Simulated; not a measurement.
Records of electronic-structure calculations.

```cif
data_laas
_symmetry_space_group_name_H-M 'Pm-3m'
_symmetry_Int_Tables_number 221
_cell_length_a 3.6857
_cell_length_b 3.6857
_cell_length_c 3.6857
_cell_angle_alpha 90.000
_cell_angle_beta 90.000
_cell_angle_gamma 90.000
_cell_volume 50.07
loop_
_atom_site_label
_atom_site_type_symbol
_atom_site_symmetry_multiplicity
_atom_site_Wyckoff_symbol
_atom_site_fract_x
_atom_site_fract_y
_atom_site_fract_z
_atom_site_occupancy
La1 La 1 a 0.00000 0.00000 0.00000 1
As1 As 1 b 0.50000 0.50000 0.50000 1
_calc_subject 'LaAs (model cell, started as CsCl type): from the cell to its phonons'
_calc_method 'DFT PBEsol, scalar-relativistic, plane waves, PAW'
_calc_program 'unnamed code'
_calc_settings_of_one_run 'cutoff 420 eV, 12×12×12 k-mesh, 4×4×4 q-mesh, Methfessel-Paxton occupations, smearing width 0.15 eV'
_calc_cost '4 runs, 8.1 min in all on 4 threads of Arm Neoverse V2, shared host (the runs of this entry)'
_calc_notes 'The structure was built from a prototype and need not be the compound’s stable phase. The program’s warnings: eigensolver not converged and vibrations at or below zero. With no gap, or one that is small against the smearing, the frequencies hang on the k mesh and the smearing, most of all near Kohn anomalies. A semilocal functional can close a gap that the real compound would have, so the metallic treatment may be an artefact of the level. Spin-orbit coupling is left out, which can matter for the heavy elements here. A phonon run warned that its eigensolver left some bands unconverged in a pass. The starting cell was built on a prototype and not taken from a measurement, so the phase need not exist. These are harmonic frequencies at zero temperature: anharmonic shifts, linewidths and thermal expansion are left out.'
_calc_space_group_after_relaxation_within_0p01_a 'Pm-3m'
_calc_volume_per_atom '25.0 Å³'
_calc_electronic_character 'no gap on this mesh'
_calc_highest_optical_mode_at_the_zone_centre_no_lo_to_term '87.6 cm⁻¹'
_calc_lowest_optical_zone_centre_mode '87.6 cm⁻¹'
_calc_lowest_mode_on_the_q_mesh_acoustic_modes_at_gamma_apart '-70.0 cm⁻¹'
_calc_highest_frequency_on_the_path_or_at_a_solved_wavevector '169 cm⁻¹'
_calc_imaginary_modes_on_the_4x4x4_q_mesh 'yes'
```

[Logs are printed without paths, hosts, clocks, repeated set-up lines and the standing remarks that a program may print on its own settings, such as how far it seeks lower states.]

[Hosts, paths, dates, database ids (printed as entryN), source tags and the programs' standing remarks are cut or masked in the printed files.]
